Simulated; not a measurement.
# Na2HgTeO (built on the sites of a database entry of Na2HgO2): a soft mode frozen in, part 2 of 3

Aim: this structure of Na2HgTeO (built on the sites of a database entry of Na2HgO2) is to be tested for unstable modes, and one is followed downhill.

DFT PBEsol, scalar-relativistic, plane waves, PAW.

So far. Step 4 (The mode frozen in, largest atomic shift 0.32 Å): The run ends at a pressure of 0.11 GPa, with forces up to 0.37 eV/Å. Step 5 (Energy along the mode, all amplitudes (two of the runs …): The lowest of the steps tried is at 0.32 Å, 12.5 meV/atom below the parent; the bottom of the well need not coincide with a step.

The structure was built from a prototype and need not be the compound's stable phase.

## Step 6: Relaxation from the frozen mode

Starting from the lowest point found, all atoms and the cell are let go, so that strain and other modes of the same symmetry can join in.

input.yaml reads:

```yaml
crystal:
  lattice:
    - [-2.0895084387, 2.0895084387, 7.6596616985]
    - [2.0895084387, -2.0895084387, 7.6596616985]
    - [2.0895084387, 2.0895084387, -7.6596616985]
  atoms:
    - { symbol: Na, position: [0.303859095, 0.303859095, 0.0023909888] }
    - { symbol: Na, position: [0.706254266, 0.706254266, 0.0942844208] }
    - { symbol: Hg, position: [0.023036626, 0.023036626, -0.004329635] }
    - { symbol: O, position: [0.1005336623, 0.1005336623, -0.1082906227] }
    - { symbol: Te, position: [0.8598270241, 0.8598270241, 0.0029661948] }
kpoints:
  mp_grid: { grid: [12, 12, 12] }
hamiltonian:
  xc: pbesol
scf:
  occupations: { method: methfessel_paxton, width: 0.2 }
output:
  forces: true
  stress: true
  eigenvalues: true
  write_density: true
  write_potential: true
  elf: true
  volumetric_format: npy
relax:
  adjacent_minimum: "off"
  f_tol: 0.002
  max_steps: 120
  cell: { stress_tol: 0.03 }
```

The run is started by

```bash
$ dft run input.yaml --threads 8 --pin off --max-ram 14336MiB --backend cpu --events-out ev --progress --plain --runs-dir out
```

Numbers of over 12 decimals in the logs are rounded to 6 here.

The log of the run:

```text
[...]
Crystal: 5 atoms, lattice volume = 133.770 Å³
Basis set: ecut = 420 eV, 2589 PW (Γ), FFT grids on a1−a2, a2, a1+a3, exchange–correlation on 80×120×60 points (8 copies of the dense FFT grid, shifted against one another)
Bands: 36, of which v1, the nominal top of the filled ones, is band 30 counted from 1 (29 counted from 0)
Symmetry: 2 space group operations
[...]
k-points: 476 of 1728 (time reversal used)
[...]
SCF iter   1: F=—  HF=-24082.882017 eV  |F-HF|=—  |Δ(HF+E_count)|=         —  Δρ=1.14e-2  dr2=3.01e-1  ethr=1.77e-3  ⟨swp⟩=6.1  Hψ=70274  notcnv=0
[...]
SCF iter   8: F=-24082.823249 eV  HF=-24082.823249 eV  |F-HF|=6.65e-8  |Δ(HF+E_count)|=   7.09e-7  S|Δr|=    0.00e0  Δρ=8.73e-6  dr2=7.06e-8  ethr=1.67e-10  ⟨swp⟩=15.9  Hψ=138394  notcnv=0
SCF 1 converged in 8 iterations: F = -24082.823249 eV  dr2 = 7.06e-8
[...]
relax step   1: F+E_penalty+E_count = -24082.82324883 eV  Δ(F+E_penalty+E_count) = +0.000e0 eV  max|allowed force component| = 3.178e-1 eV/Å  Δτ_max = 0.0000 Å  P = +0.108 GPa  Ω = 133.770 Å³  (8 SCF iters, dr2 threshold 1.00e-7 eV, accepted)
Crystal: 5 atoms, lattice volume = 138.012 Å³
Basis set: ecut = 420 eV, 2669 PW (Γ), FFT grids on a1−a2, a2, a1+a3, exchange–correlation on 80×120×60 points (8 copies of the dense FFT grid, shifted against one another)
[...]
iter 1 solved again at ethr=6.86e-5 eV; its pass at ethr=3.10e-3 eV (dr2=4.11e-2 eV) is discarded
[...]
SCF iter   7: F=-24082.860046 eV  HF=-24082.860046 eV  |F-HF|=1.68e-7  |Δ(HF+E_count)|=   2.11e-6  S|Δr|=    0.00e0  Δρ=9.56e-6  dr2=1.76e-7  ethr=8.33e-10  ⟨swp⟩=12.3  Hψ=134890  notcnv=0
SCF 2 converged in 7 iterations: F = -24082.860046 eV  dr2 = 1.76e-7
relax step   2: F+E_penalty+E_count = -24082.86004590 eV  Δ(F+E_penalty+E_count) = -3.680e-2 eV  max|allowed force component| = 9.855e-2 eV/Å  Δτ_max = 0.0980 Å  P = -0.219 GPa  Ω = 138.012 Å³  energy of the carried Pulay correction = -2.961e-3 eV  (7 SCF iters, dr2 threshold 5.00e-7 eV, accepted)
Crystal: 5 atoms, lattice volume = 139.110 Å³
Basis set: ecut = 420 eV, 2737 PW (Γ), FFT grids on a1−a2, a2, a1+a3, exchange–correlation on 80×120×60 points (8 copies of the dense FFT grid, shifted against one another)
[...]
SCF iter   7: F=-24082.881088 eV  HF=-24082.881089 eV  |F-HF|=5.90e-8  |Δ(HF+E_count)|=   3.22e-6  S|Δr|=    0.00e0  Δρ=1.45e-5  dr2=4.03e-7  ethr=8.33e-10  ⟨swp⟩=10.4  Hψ=133131  notcnv=0
SCF 3 converged in 7 iterations: F = -24082.881088 eV  dr2 = 4.03e-7
relax step   3: F+E_penalty+E_count = -24082.88108848 eV  Δ(F+E_penalty+E_count) = -2.104e-2 eV  max|allowed force component| = 1.677e-1 eV/Å  Δτ_max = 0.1007 Å  P = -0.060 GPa  Ω = 139.110 Å³  energy of the carried Pulay correction = -3.712e-3 eV  (7 SCF iters, dr2 threshold 5.00e-7 eV, accepted)
[... from here on, the SCF cycles and remarks between the steps are left out ...]
relax step   4: F+E_penalty+E_count = -24082.91258001 eV  Δ(F+E_penalty+E_count) = -3.149e-2 eV  max|allowed force component| = 1.539e-1 eV/Å  Δτ_max = 0.1213 Å  P = -0.127 GPa  Ω = 139.232 Å³  energy of the carried Pulay correction = -3.795e-3 eV  (7 SCF iters, dr2 threshold 5.00e-7 eV, accepted)
relax step   5: F+E_penalty+E_count = -24082.96164706 eV  Δ(F+E_penalty+E_count) = -4.907e-2 eV  max|allowed force component| = 6.439e-1 eV/Å  Δτ_max = 0.1983 Å  P = -1.148 GPa  Ω = 136.986 Å³  energy of the carried Pulay correction = -2.254e-3 eV  (8 SCF iters, dr2 threshold 5.00e-7 eV, accepted)
relax step   6: F+E_penalty+E_count = -24083.01920296 eV  Δ(F+E_penalty+E_count) = -5.756e-2 eV  max|allowed force component| = 8.618e-1 eV/Å  Δτ_max = 0.1918 Å  P = -1.099 GPa  Ω = 132.468 Å³  energy of the carried Pulay correction = +9.274e-4 eV  (7 SCF iters, dr2 threshold 5.00e-7 eV, accepted)
relax step   7: F+E_penalty+E_count = -24083.09656572 eV  Δ(F+E_penalty+E_count) = -7.736e-2 eV  max|allowed force component| = 4.747e-1 eV/Å  Δτ_max = 0.1902 Å  P = -1.344 GPa  Ω = 127.887 Å³  energy of the carried Pulay correction = +4.265e-3 eV  (8 SCF iters, dr2 threshold 5.00e-7 eV, accepted)
relax step   8: F+E_penalty+E_count = -24083.14755668 eV  Δ(F+E_penalty+E_count) = -5.099e-2 eV  max|allowed force component| = 1.116e0 eV/Å  Δτ_max = 0.1928 Å  P = +0.987 GPa  Ω = 119.265 Å³  energy of the carried Pulay correction = +1.088e-2 eV  (7 SCF iters, dr2 threshold 5.00e-7 eV, accepted)
relax step   9: F+E_penalty+E_count = -24083.20544030 eV  Δ(F+E_penalty+E_count) = -5.788e-2 eV  max|allowed force component| = 1.726e-1 eV/Å  Δτ_max = 0.0802 Å  P = +0.192 GPa  Ω = 118.076 Å³  energy of the carried Pulay correction = +1.182e-2 eV  (7 SCF iters, dr2 threshold 5.00e-7 eV, accepted)
relax step  10: F+E_penalty+E_count = -24083.20591348 eV  Δ(F+E_penalty+E_count) = -4.732e-4 eV  max|allowed force component| = 6.999e-2 eV/Å  Δτ_max = 0.1105 Å  P = +0.211 GPa  Ω = 118.866 Å³  energy of the carried Pulay correction = +1.119e-2 eV  (7 SCF iters, dr2 threshold 5.00e-7 eV, accepted)
relax step  11: F+E_penalty+E_count = -24083.20706082 eV  Δ(F+E_penalty+E_count) = -1.147e-3 eV  max|allowed force component| = 7.130e-2 eV/Å  Δτ_max = 0.0105 Å  P = +0.243 GPa  Ω = 118.669 Å³  energy of the carried Pulay correction = +1.135e-2 eV  (6 SCF iters, dr2 threshold 5.00e-7 eV, accepted)
relax step  12: F+E_penalty+E_count = -24083.18913884 eV  Δ(F+E_penalty+E_count) = +1.792e-2 eV  max|allowed force component| = 4.239e-1 eV/Å  Δτ_max = 0.1238 Å  P = +0.313 GPa  Ω = 121.496 Å³  energy of the carried Pulay correction = +9.122e-3 eV  (7 SCF iters, dr2 threshold 5.00e-7 eV, rejected (line search))
relax step  13: F+E_penalty+E_count = -24083.21363609 eV  Δ(F+E_penalty+E_count) = -6.575e-3 eV  max|allowed force component| = 3.542e-2 eV/Å  Δτ_max = 0.0599 Å  P = -0.035 GPa  Ω = 119.703 Å³  energy of the carried Pulay correction = +1.053e-2 eV  (11 SCF iters, accepted)
relax step  14: F+E_penalty+E_count = -24083.21384559 eV  Δ(F+E_penalty+E_count) = -2.095e-4 eV  max|allowed force component| = 1.541e-2 eV/Å  Δτ_max = 0.0072 Å  P = -0.022 GPa  Ω = 119.645 Å³  energy of the carried Pulay correction = +1.057e-2 eV  (6 SCF iters, dr2 threshold 7.84e-8 eV, accepted)
relax step  15: F+E_penalty+E_count = -24083.21402252 eV  Δ(F+E_penalty+E_count) = -1.769e-4 eV  max|allowed force component| = 7.759e-3 eV/Å  Δτ_max = 0.0080 Å  P = -0.005 GPa  Ω = 119.544 Å³  energy of the carried Pulay correction = +1.065e-2 eV  (6 SCF iters, dr2 threshold 1.48e-8 eV, accepted)
relax step  16: F+E_penalty+E_count = -24083.21405027 eV  Δ(F+E_penalty+E_count) = -2.775e-5 eV  max|allowed force component| = 2.002e-3 eV/Å  Δτ_max = 0.0010 Å  P = -0.000 GPa  Ω = 119.517 Å³  energy of the carried Pulay correction = +1.068e-2 eV  (6 SCF iters, dr2 threshold 3.76e-9 eV, accepted)
relax step  17: F+E_penalty+E_count = -24083.21405674 eV  Δ(F+E_penalty+E_count) = -6.466e-6 eV  max|allowed force component| = 4.495e-4 eV/Å  Δτ_max = 0.0006 Å  P = -0.001 GPa  Ω = 119.510 Å³  energy of the carried Pulay correction = +1.068e-2 eV  (6 SCF iters, dr2 threshold 2.50e-10 eV, accepted)
relax step  18: F+E_penalty+E_count = -24083.24260495 eV  Δ(F+E_penalty+E_count) = -2.855e-2 eV  max|allowed force component| = 1.241e-2 eV/Å  Δτ_max = 0.0000 Å  P = +0.308 GPa  Ω = 119.510 Å³  stress off target by 9.52e-1 GPa  SCF on the basis re-selected at this cell (its energy is not comparable with the rows above)  (9 SCF iters)
relax step  19: F+E_penalty+E_count = -24083.24950159 eV  Δ(F+E_penalty+E_count) = -6.897e-3 eV  max|allowed force component| = 3.858e-2 eV/Å  Δτ_max = 0.0338 Å  P = +0.159 GPa  Ω = 120.306 Å³  energy of the carried Pulay correction = -5.000e-4 eV  (6 SCF iters, dr2 threshold 5.00e-7 eV, accepted)
relax step  20: F+E_penalty+E_count = -24083.25114441 eV  Δ(F+E_penalty+E_count) = -1.643e-3 eV  max|allowed force component| = 2.164e-2 eV/Å  Δτ_max = 0.0278 Å  P = -0.054 GPa  Ω = 121.633 Å³  energy of the carried Pulay correction = -1.531e-3 eV  (6 SCF iters, dr2 threshold 5.00e-7 eV, accepted)
relax step  21: F+E_penalty+E_count = -24083.25153699 eV  Δ(F+E_penalty+E_count) = -3.926e-4 eV  max|allowed force component| = 1.422e-2 eV/Å  Δτ_max = 0.0192 Å  P = +0.020 GPa  Ω = 121.520 Å³  energy of the carried Pulay correction = -1.455e-3 eV  (6 SCF iters, dr2 threshold 7.00e-8 eV, accepted)
relax step  22: F+E_penalty+E_count = -24083.25155747 eV  Δ(F+E_penalty+E_count) = -2.049e-5 eV  max|allowed force component| = 4.379e-3 eV/Å  Δτ_max = 0.0046 Å  P = -0.003 GPa  Ω = 121.604 Å³  energy of the carried Pulay correction = -1.551e-3 eV  (6 SCF iters, dr2 threshold 1.26e-8 eV, accepted)
relax step  23: F+E_penalty+E_count = -24083.25153745 eV  Δ(F+E_penalty+E_count) = +2.002e-5 eV  max|allowed force component| = 4.462e-3 eV/Å  Δτ_max = 0.0048 Å  P = -0.011 GPa  Ω = 121.644 Å³  energy of the carried Pulay correction = -1.604e-3 eV  (7 SCF iters, dr2 threshold 1.20e-9 eV, accepted)
relax step  24: F+E_penalty+E_count = -24083.25155935 eV  Δ(F+E_penalty+E_count) = -2.190e-5 eV  max|allowed force component| = 1.443e-3 eV/Å  Δτ_max = 0.0026 Å  P = -0.001 GPa  Ω = 121.619 Å³  energy of the carried Pulay correction = -1.589e-3 eV  (7 SCF iters, dr2 threshold 1.24e-9 eV, accepted)
relax step  25: F+E_penalty+E_count = -24083.25382430 eV  Δ(F+E_penalty+E_count) = -2.265e-3 eV  max|allowed force component| = 1.652e-3 eV/Å  Δτ_max = 0.0000 Å  P = +0.026 GPa  Ω = 121.619 Å³  stress off target by 7.04e-2 GPa  SCF on the basis re-selected at this cell (its energy is not comparable with the rows above)  (8 SCF iters)
relax step  26: F+E_penalty+E_count = -24083.25372416 eV  Δ(F+E_penalty+E_count) = +1.001e-4 eV  max|allowed force component| = 3.951e-3 eV/Å  Δτ_max = 0.0078 Å  P = +0.006 GPa  Ω = 121.835 Å³  energy of the carried Pulay correction = -1.808e-4 eV  (6 SCF iters, dr2 threshold 1.24e-8 eV, accepted)
relax step  27: F+E_penalty+E_count = -24083.25368525 eV  Δ(F+E_penalty+E_count) = +3.892e-5 eV  max|allowed force component| = 1.773e-3 eV/Å  Δτ_max = 0.0024 Å  P = -0.000 GPa  Ω = 121.887 Å³  energy of the carried Pulay correction = -2.238e-4 eV  (6 SCF iters, dr2 threshold 9.76e-10 eV, accepted)
[...]
SCF iter   1: F=—  HF=-24083.253758 eV  |F-HF|=—  |Δ(HF+E_count)|=         —  Δρ=1.06e-4  dr2=3.32e-7  ethr=4.85e-7  ⟨swp⟩=3.1  Hψ=109603  notcnv=0
eigensolver tolerance schedule: the retry pair's looser diagonalisation over-reported the residual by 877.15 of it (diagonalisation noise at 0.16 of the residual, at the tolerance the schedule requests for it); recorded, not acted on — ethr = c·dr2/N_el stays at c = 1.0e-1
[...]
SCF iter   2: F=—  HF=-24083.253881 eV  |F-HF|=—  |Δ(HF+E_count)|=   1.23e-4  S|Δr|=    0.00e0  Δρ=5.34e-5  dr2=1.07e-7  ethr=5.53e-10  ⟨swp⟩=3.0  Hψ=34352  notcnv=0
[...]
SCF iter   7: F=-24083.253922 eV  HF=-24083.253922 eV  |F-HF|=7.28e-12  |Δ(HF+E_count)|=  2.55e-11  S|Δr|=    0.00e0  Δρ=4.24e-8  dr2=3.77e-12  ethr=1.00e-12  ⟨swp⟩=6.0  Hψ=75824  notcnv=0
SCF 28 converged in 7 iterations: F = -24083.253922 eV  dr2 = 3.77e-12
relax step  28: F+E_penalty+E_count = -24083.25392241 eV  Δ(F+E_penalty+E_count) = -2.372e-4 eV  max|allowed force component| = 1.730e-3 eV/Å  Δτ_max = 0.0000 Å  P = +0.001 GPa  Ω = 121.887 Å³  stress off target by 6.70e-3 GPa  SCF on the basis re-selected at this cell (its energy is not comparable with the rows above)  (7 SCF iters)
[...]
SCF converged after 7 iterations
[...]
Free energy (F): -24083.253922 eV
[...]
Internal energy: -24083.253923 eV  (E = F + TS)
E sigma→0 (E₀):  -24083.253922 eV
Entropy (-TS):   0.000000 eV (0.000 meV/atom)
Fermi energy:    6.403010 eV
Step filling:    the computed levels leave a gap of 1.3495 eV = 6.7 smearing widths at the electron count; against every level under it full and every level over it empty, smearing changes F+E_penalty+E_count by +6.51e-6 meV and its σ→0 estimate by -3.55e-5 meV
[...]
--- Forces (eV/Å), atoms counted from 1 ---
  atom   1  Na    -0.00030176    -0.00030176     0.00030056
  atom   2  Na    -0.00040794    -0.00040794    -0.00009238
  atom   3  Hg    -0.00098274    -0.00098274     0.00173043
  atom   4  O      0.00115823     0.00115823    -0.00084958
  atom   5  Te     0.00053391     0.00053391    -0.00108882
  max |Σ_I F_I| component: 3.04e-7 eV/Å
--- Stress (GPa, compression-positive) ---
        0.001620       0.004681       0.001220
        0.004681       0.001620       0.001220
        0.001220       0.001220      -0.000757
  P = ⅓ Tr σ = 0.0008 GPa (0.008 kbar)
--- Band table (eV; the first three rows and the last of 476) ---
  k-point 0: bands = [... 26 lower, 4.3996, 4.5574, 5.2824, 5.4870, 7.0327, 8.2681, 9.6234, 11.5407, ... 2 higher]
  k-point 1: bands = [... 26 lower, 4.3638, 4.5188, 5.1133, 5.3405, 7.1745, 8.6165, 9.8337, 11.2264, ... 2 higher]
  k-point 2: bands = [... 26 lower, 4.2729, 4.3878, 4.8678, 5.0310, 7.5903, 9.1213, 10.1854, 10.8533, ... 2 higher]
  k-point 475: bands = [... 26 lower, 4.3792, 4.5388, 5.3872, 5.4912, 8.2399, 8.8366, 9.8262, 10.7029, ... 2 higher]
--- Relaxed structure (25 steps of the walk, 24 accepted, 3 SCFs on fresh bases) ---
  F+E_penalty+E_count = -24083.25392241 eV   max|allowed force component| = 1.730e-3 eV/Å   (the final SCF, on the basis selected at the relaxed cell)
  cell:  # Å, volume = 121.8871 Å³
    - [-2.892925, 1.108052, 6.778878]
    - [1.108052, -2.892925, 6.778878]
    - [3.203540, 3.203540, -7.265780]
  atoms:
    - { symbol: Na, position: [0.365370, 0.365370, 0.128661] }
    - { symbol: Na, position: [0.630910, 0.630910, -0.012063] }
    - { symbol: Hg, position: [-0.038053, -0.038053, -0.121393] }
    - { symbol: O, position: [-0.017438, -0.017438, -0.323367] }
    - { symbol: Te, position: [1.052721, 1.052721, 0.315184] }
```

Wall time 9.2 min (8 threads of Intel Xeon Platinum 8488C (Sapphire Rapids), shared host); peak memory 2 GiB; 72 min of CPU time.

Step by step (22 of 28):

```csv
step,energy less that of the first step (eV),largest force component (eV/Å),pressure (GPa),volume (Å³)
1,0.0000,0.3178,0.11,133.77
2,-0.0368,0.0985,-0.22,138.01
4,-0.0893,0.1539,-0.13,139.23
5,-0.1384,0.6439,-1.15,136.99
6,-0.1960,0.8618,-1.10,132.47
7,-0.2733,0.4747,-1.34,127.89
9,-0.3822,0.1726,0.19,118.08
10,-0.3827,0.0700,0.21,118.87
11,-0.3838,0.0713,0.24,118.67
13,-0.3904,0.0354,-0.03,119.70
14,-0.3906,0.0154,-0.02,119.64
15,-0.3908,0.0078,-0.01,119.54
16,-0.3908,0.0020,0.00,119.52
18*,-0.4194,0.0124,0.31,119.51
19,-0.4263,0.0386,0.16,120.31
20,-0.4279,0.0216,-0.05,121.63
22,-0.4283,0.0044,0.00,121.60
23,-0.4283,0.0045,-0.01,121.64
24,-0.4283,0.0014,0.00,121.62
25*,-0.4306,0.0017,0.03,121.62
27,-0.4304,0.0018,0.00,121.89
28*,-0.4307,0.0017,0.00,121.89
```

Relaxation steps marked * repeat the geometry before them on a plane-wave basis chosen anew for their cell, so energy and pressure can jump there. Other such steps can lie between the rows shown. Relaxation step 12 was tried and not accepted.

Forces are held to the 2 operations that the run works with; a distortion that breaks them can't arise in this run.

```csv
cell as run,before,after,change
a (Å),8.210,7.453,-9.2 %
b (Å),8.210,7.453,-9.2 %
c (Å),8.210,8.563,+4.3 %
α (°),150.51,149.47,-0.7 %
β (°),150.51,149.47,-0.7 %
γ (°),42.19,44.62,+5.7 %
volume (Å³/atom),26.75,24.38,-8.9 %
```

The atoms that moved most (Å, as changes of fractional coordinates times the final cell):

```csv
atom,dx,dy,dz,length
Te5,0.656,0.656,0.347,0.990
O4,-0.478,-0.478,-0.037,0.678
Na1,0.295,0.295,-0.083,0.425
Na2,-0.206,-0.206,-0.249,0.383
Hg3,-0.266,-0.266,0.022,0.377
```

The relaxed structure:

```xyz
5
Lattice="-2.8929 1.1081 6.7789 1.1081 -2.8929 6.7789 3.2035 3.2035 -7.2658" Properties=species:S:1:pos:R:3 pbc="T T T"
Na   -0.2400   -0.2400    4.0188
Na   -1.1647   -1.1647    8.6414
Hg   -0.3210   -0.3210    0.3661
O    -1.0048   -1.0048    2.1131
Te   -0.8693   -0.8693   11.9825
```

This step gave:

| Property | Result |
| --- | --- |
| pressure | 8.28e-4 GPa |
| volume per atom | 24.38 Å³ |
| gap on the k-mesh | 1.350 eV |

Electrostatic potential energy in the ac plane of the cell as run, not the conventional one, at fractional y = 0.962, with atoms of Hg and O within 0.2 Å of it. With pseudopotentials it is smooth inside the atoms' cores, unlike the true potential.

Ten even steps from '_' (-40 eV) to '@' (11 eV), each cell a mean:
```
______==%%@@@@@@@@@@@@@@@@@@@@%%%%%%%%**::
____::##@@@@@@@@@@@@@@@@@@@@@@@@@@%%**::__
__..**@@@@@@@@@@@@@@@@@@@@@@@@@@@@##::____
..++%%%%@@@@@@@@@@@@@@@@@@@@@@@@##--______
++##++##@@@@@@@@@@@@@@@@@@@@@@%%==______..
++::--##@@@@@@@@@@@@@@@@@@@@@@**::____::++
____==@@@@@@@@@@@@@@@@@@@@@@%%==....--**==
__--%%@@@@@@@@@@@@@@@@@@@@%%##++==++##==__
::##@@@@@@@@@@@@@@@@@@@@@@%%######%%++____
##@@@@@@@@@@@@@@@@@@@@@@@@%%%%%%@@##::__::
@@@@@@@@@@@@@@@@@@@@@@@@@@@@@@@@@@++::==%%
@@@@@@@@@@%%%%%%@@@@@@@@@@@@@@@@@@**##@@@@
@@@@@@%%##**##%%@@@@@@@@@@@@@@@@@@@@@@@@@@
@@@@%%**++++**%%@@@@@@@@@@@@@@@@@@@@@@@@@@
@@##******++##@@@@@@@@@@@@@@@@@@@@@@@@@@@@
##**%%@@**++%%@@@@@@@@@@@@@@@@@@@@@@@@@@@@
**@@@@%%++##@@@@@@@@@@@@@@@@@@@@@@@@@@@@##
@@@@@@****%%@@@@@@@@@@@@@@@@@@@@@@@@@@##**
@@@@****%%@@@@@@@@@@@@@@@@@@@@@@@@@@##**@@
@@****%%%%%%@@@@@@@@@@@@@@@@@@@@@@%%**%%@@
****%%%%##%%%%@@@@@@@@@@@@@@@@@@%%****%%%%
**##**++**##%%@@@@@@@@@@@@@@@@@@##++++**++
##++::::++%%@@@@@@@@@@@@@@@@@@%%##++++++##
--____::**%%@@@@@@@@@@@@@@@@@@%%##**##%%##
```
Columns run along a (7.5 Å; values clipped at the 3rd and 97th percentile), rows up along c (8.6 Å). Atoms in or near the plane, at fractional coordinates: Hg at (0.96, 0.88), O at (0.98, 0.68).

Valence density in the ac plane of the cell as run, not the conventional one, at fractional y = 0.962, with atoms of Hg and O within 0.2 Å of it. It is the smooth field of the valence electrons, not physical close to the nuclei.

Values in e/Å³, 13 rows by 16 columns, each cell a mean:
```
11  8  2  0  0  0  0  0  0  0  0  0  0  0  1  5
 9  2  1  0  0  0  0  0  0  0  0  0  0  2  9 15
 1  2  1  0  0  0  0  0  0  0  0  0  2  7 10  5
 5  4  1  0  0  0  0  0  0  0  0  1  3  4  2  2
 4  1  0  0  0  0  0  0  0  0  0  1  1  1  3  6
 0  0  0  0  0  0  0  0  0  0  0  0  0  2  4  2
 0  0  0  0  0  0  0  0  0  0  0  0  1  1  0  0
 0  0  1  1  1  0  0  0  0  0  0  0  0  0  0  0
 1  3  4  2  0  0  0  0  0  0  0  0  0  0  0  0
 7  8  3  0  0  0  0  0  0  0  0  0  0  0  0  2
 6  2  0  0  0  0  0  0  0  0  0  0  0  0  2  6
 1  1  1  1  0  0  0  0  0  0  0  0  0  1  2  2
 2  4  3  1  0  0  0  0  0  0  0  0  0  1  1  1
```
Columns run along a (7.5 Å), rows up along c (8.6 Å). Atoms in or near the plane, at fractional coordinates: Hg at (0.96, 0.88), O at (0.98, 0.68).

ELF in the ac plane of the cell as run, not the conventional one, at fractional y = 0.962, with atoms of Hg and O within 0.2 Å of it. It is the smooth field of the valence electrons, not physical close to the nuclei.

Ten even steps from '0' (0.01) to '9' (0.84), each cell a mean:
```
665422331002688766544
765334531014787654346
753467620014665443568
535787410023433334677
368996200012222345665
789973000001112456644
689840000001123455447
698510001111123443476
885100123321123324776
851012466531122247988
510136787631122379998
101477888521112699974
025777787410014898630
367666776200026774200
676446764100135421003
753246652000122100147
521256521000000001477
201455311000000004775
013553221000000048752
135533331000000488631
455333331000003787522
543444320000037986444
445554210000269975555
455542211001489866654
```
Columns run along a (7.5 Å), rows up along c (8.6 Å). Atoms in or near the plane, at fractional coordinates: Hg at (0.96, 0.88), O at (0.98, 0.68).

The distorted start has space group Cm; the relaxation ends in Cm.

[end of part 2 of 3]

[Logs are printed without paths, hosts, clocks, repeated set-up lines and the standing remarks that a program may print on its own settings, such as how far it seeks lower states.]

[Hosts, paths, dates, database ids (printed as entryN), source tags and the programs' standing remarks are cut or masked in the printed files.]
